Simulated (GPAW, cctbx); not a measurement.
## How far are the atoms of PbSe from free atoms?

Question: by how much does bonding change the X-ray structure factors of PbSe, how firmly does DFT give the change, and what does a routine refinement make of it?

The structure was built from the rock-salt structure type, with a starting volume within about 10 % of a database entry's, and then relaxed; it need not be the stable form. All numbers below are calculated.

**1. Find the equilibrium geometry**

The density hangs on the geometry, so cell and atoms are relaxed first, with the symmetry held. The cutoff is set higher than for the density because stress converges slowly with plane waves.

Settings: GPAW 26.7.0, PBE, 570 eV, 4×4×4 k-points, Fermi–Dirac width 0.05 eV, BFGS to 0.03 eV/Å.

```text
cell
1.0
     0.000000000    3.114928307    3.114928307
     3.114928307    0.000000000    3.114928307
     3.114928307    3.114928307    0.000000000
Pb Se
1 1
Direct
0.000000000 0.000000000 0.000000000
0.500000000 0.500000000 0.500000000
```

```console
$ OMP_NUM_THREADS=1 mpirun -n 4 gpaw python run.py > gpaw.log
```

```text
BFGS:    0       -8.405487        0.086079
BFGS:    1       -8.405771        0.070491
BFGS:    2       -8.406272        0.001095
cell  4.3902 4.3902 4.3902  60.00 60.00 60.00
volume 59.834 A^3, largest force 0.000 eV/A, largest stress 0.01 GPa
```

After 2 steps the volume has changed by -1.0 % and the energy by -0.001 eV; the largest stress left is 0.01 GPa. It took 7.5 s on 4 cores of Arm Neoverse V2 (shared host), peak memory 0.72 GiB.

Relaxed structure: Fm-3m (no. 225), a = 6.2087 Å, b = 6.2087 Å, c = 6.2087 Å, α = 90.00°, β = 90.00°, γ = 90.00°.

| atom | mult. | x | y | z |
| --- | --- | --- | --- | --- |
| Pb1 | 4 | 0 | 0 | 0 |
| Se1 | 4 | 1/2 | 0 | 0 |

**2. The all-electron density**

X-rays see the whole electron density, so the PAW density is rebuilt with its core regions. Subtracting spherical free atoms from the same code cancels the cores and leaves the deformation density Δρ, the part due to bonding.

Settings: PBE, 450 eV, 5×5×5 k-points, Fermi–Dirac width 0.05 eV; primitive cell of 2 atoms.

```console
$ OMP_NUM_THREADS=1 mpirun -n 4 gpaw python run.py > gpaw.log
```

```text
|iter:   1|       0s |   -8.677851 | -0.14 |       |
|iter:   2|       0s |   -8.611696 | -1.91 | -1.21 |
|iter:   3|       1s |   -8.397774 | -1.52 | -1.26 |
...
|iter:   7|       1s |   -8.400001c| -6.49 | -3.66 |
|iter:   8|       1s |   -8.400001c| -7.33 | -4.45c|
|iter:   9|       2s |   -8.400001c| -7.48c| -5.11c|
```

```text
grid (48, 48, 48)  electrons 116.000  moved by bonding 0.397 e
deformation density beyond 0.5 A of the nuclei: max 0.042, min -0.031 e/A^3
atom        x       y       z   Voronoi charge  moment
Pb1    0.0000  0.0000  0.0000      0.311       0.00
Se2    0.5000  0.5000  0.5000     -0.311       0.00
mean inner potential of superposed free atoms 16.308 V
total magnetic moment 0.000 muB
```

Deformation density in a plane through the shortest contact of the Pb atom at the origin, in 0.01 e/Å³ (clipped at ±99); x from -1.6 to 4.7 Å, y from 2.4 down to -2.4 Å:

```text
  0   2   3   1   1   2   3   2  -1  -2  -1   2   0  -3  -1   1
  0   1   2   4   4   3   2   0  -1  -2  -1  -1  -1  -2  -1   0
 -1   0   1   2   3   2   0   0  -1   0   1   2   1   0  -1   0
  0  -1  -1  -1   0  -1  -1  -1   0   1   3   4   3   2   1  -1
  0  -2  -3  -1   0  -2  -2  -1   1   2   3   2   2   2   2   0
  2  -1  -1   1   .   2  -2   0   3   3   0   .  -1   2   3   1
  3   0   1   .   .   3  -2   1   4   4  -1   .   .   2   4   2
  2  -1  -1   0   .   2  -2   0   3   3   0   .  -1   2   3   1
  0  -2  -3  -1   0  -3  -2  -1   1   2   3   2   2   3   2   0
  0  -1  -1  -1   0  -1  -1  -1   0   1   3   4   3   2   0  -1
 -1   0   1   2   3   2   0   0  -1   0   1   2   1   0  -1   0
  0   1   2   4   4   3   2   0  -1  -2  -1  -1  -1  -2  -1   0
  0   2   3   1   1   2   2   2  -1  -2  -2   2   0  -3  -1   1
```

Atoms in or within 0.15 Å of the plane: Pb (0.0, 0.0), Se (3.1, 0.0) Å. Dots mark points within about 0.45 Å of a nucleus; large values next to them are atomic features.

Se gains most (-0.31 e) and Pb loses most (+0.31 e), as electronegativity suggests. Such charges fall far short of formal ones, since overlapping free atoms already put density on their neighbours. Along the shortest contact from the Pb atom at the map's origin, Pb–Se at 3.10 Å, Δρ is +0.02 e/Å³ at the midpoint and highest, +0.04, 1.99 Å from Pb (points within 0.5 Å of a nucleus left out): little piles up between the atoms. Point values carry grid noise of about 0.01 e/Å³. The run needed 9 iterations, 4.6 s.

**3. Structure factors**

The Fourier components of Δρ, added to those of the free atoms, give the static X-ray structure factors; the Mott–Bethe relation turns them into the Fourier components V of the potential that fast electrons feel.

```text
static structure factors of the conventional cell: F in electrons, V (Mott-Bethe) in volts
   h  k  l      d  |F| table  |F| free   |F| DFT   change   |V| free  |V| DFT  change %
   1  1  1  3.5846   179.370   179.098   178.282   -0.817     3.175    3.376      6.3
   0  2  0  3.1044   405.580   405.469   405.922    0.453    10.803   10.719     -0.8
   0  2  2  2.1951   372.490   372.439   372.312   -0.126     8.449    8.461      0.1
   1  3  1  1.8720   159.185   159.199   159.647    0.448     2.201    2.171     -1.4
   2  2  2  1.7923   349.107   348.975   348.695   -0.280     7.076    7.094      0.2
   0  4  0  1.5522   330.782   330.581   330.834    0.253     6.156    6.144     -0.2
   1  3  3  1.4244   145.357   145.468   145.614    0.145     1.808    1.802     -0.3
   0  4  2  1.3883   315.600   315.359   315.403    0.043     5.487    5.485     -0.0
   2  4  2  1.2673   302.593   302.332   302.306   -0.026     4.973    4.974      0.0
   3  3  3  1.1949   135.415   135.476   135.484    0.008     1.545    1.545     -0.0
   1  5  1  1.1949   135.415   135.476   135.446   -0.030     1.545    1.546      0.1
   0  4  4  1.0976   281.062   280.794   280.795    0.001     4.227    4.227     -0.0
   1  5  3  1.0495   127.921   127.977   127.920   -0.057     1.350    1.352      0.1
   2  4  4  1.0348   271.939   271.670   271.656   -0.015     3.944    3.944      0.0
```

The largest X-ray change is -0.82 e on 111, 0.5 % of |F|. For electrons V goes as (Z − F)/g², so a change of F counts against Z − F, which is small at low angle and wherever the atoms' terms cancel: |V| of 111 moves by +6.3 % (3.17 to 3.38 V) against -0.5 % in |F|. The last three rows change by 0.06 e or less, against 0.82 e at the top: the effect is concentrated at low angle. The tabulated Hartree–Fock atoms differ from the free DFT atoms by up to 0.27 e, so the choice of reference atom matters too.

**4. The functional ladder**

The same geometry is run with other functionals, to see whether the bonding signal is larger than the spread between approximations. Free atoms are LDA for LDA and PBE otherwise, meta-GGAs and hybrids keep PBE cores; hybrids take a coarser mesh, so PBE is repeated on it.

| run | ΔF 111 (e) | ΔF 020 (e) | ΔF 131 (e) | q(Se) (e) | moved (e) | time |
| --- | --- | --- | --- | --- | --- | --- |
| PBE | -0.817 | +0.453 | +0.448 | -0.311 | 0.397 | 4.6 s |
| LDA | -0.760 | +0.361 | +0.409 | -0.287 | 0.366 | 4.5 s |
| RPBE | -0.845 | +0.512 | +0.494 | -0.329 | 0.438 | 4.8 s |
| r2SCAN | -0.927 | +0.565 | +0.553 | -0.360 | 0.463 | 23 s |
| HSE06 3×3×3 | -0.886 | +0.436 | +0.550 | -0.344 | 0.452 | 2.1 min |
| PBE 3×3×3 | -0.794 | +0.421 | +0.419 | -0.297 | 0.382 | 4 s |
| PBE 300 eV | -0.827 | +0.442 | +0.450 | -0.312 | 0.396 | 3.8 s |
| PBE 650 eV | -0.817 | +0.456 | +0.448 | -0.311 | 0.402 | 5.8 s |
| PBE 3×3×3 | -0.794 | +0.421 | +0.419 | -0.297 | 0.382 | 4.2 s |
| PBE 150 eV (unsound) | -0.940 | +0.257 | +0.067 | -0.314 | 0.492 | 3.4 s |

At the base's settings ΔF(111) spans -0.927 to -0.760 e, a spread of 20 % of the PBE value; over the three listed reflections the spread is at most 45 %, so the sign holds and the size hangs on the functional. Like for like on the coarse mesh, ΔF(111) goes from -0.794 e (PBE) to -0.886 e (HSE06), at 31 times the time; the mesh alone moves PBE by +0.023 e. The run marked unsound (cutoff far too low) misses ΔF(111) by 0.123 e. The hybrid runs use crystal symmetry and a single coarse mesh, with no separate check of either. Times are from shared hosts.

**5. What a spherical-atom refinement makes of it**

Routine crystallography fits spherical atoms. To see the bias, intensities are simulated from tabulated atoms plus the DFT change ΔF, so that bonding alone can misfit (2732 reflections of the full sphere, merged to the counts below, to 0.45 Å, 0.5 % proportional noise plus counting noise, assumed isotropic U as listed, Δρ smeared by the mean U) and refined with cctbx over different ranges.

```csv
range,data,R1,GooF,U Pb1 (true 0.0069),U Se1 (true 0.0097),largest shift (Å),"Δρ max, min (e/Å³)"
all data,98,0.0013,0.96,0.0069,0.0097,0.0000,"0.22, -0.10"
"low resolution, d > 0.84",22,0.0012,1.15,0.0069,0.0097,0.0000,"0.05, -0.07"
"high order, d < 0.75",69,0.0013,0.88,0.0069,0.0097,0.0000,"0.24, -0.10"
"occupancies free, d > 0.7",34,0.0013,1.11,0.0069,0.0098,0.0000,"0.08, -0.05"
```

With all data GooF is 0.96, so at this noise the bonding hardly shows; the top residual peak lies 2.69 Å from Pb and 2.69 Å from Pb. No U is off by more than 3 s.u. at low resolution. Symmetry fixes every coordinate, so the shifts are zero by construction. With Pb1 held at 1 and the scale free, the other occupancies refine to Se1 1.001(0.001), within three s.u. of full.

**6. Answer**

Bonding moves 0.40 e in the primitive cell of PbSe and changes the structure factors of the conventional cell in the table above by at most 0.82 e (111, 0.5 %). The shortest bond, Pb–Se, has Δρ = +0.02 e/Å³ at its midpoint. At the base's settings ΔF(111) spans -0.927 to -0.760 e, a spread of 20 % of the PBE value; over the three listed reflections the spread is at most 45 %, so the sign holds and the size hangs on the functional. With all data GooF is 0.96, so at this noise the bonding hardly shows. Limits: static density, frozen cores, no spin–orbit coupling.

[Outputs are excerpts: Python notices, other lines and further rows are left out; steps that failed or that the build refused (PBEsol, TPSS) are not shown.]

[Logs are printed without paths, hosts, clocks, repeated set-up lines and the standing remarks that a program may print on its own settings, such as how far it seeks lower states.]
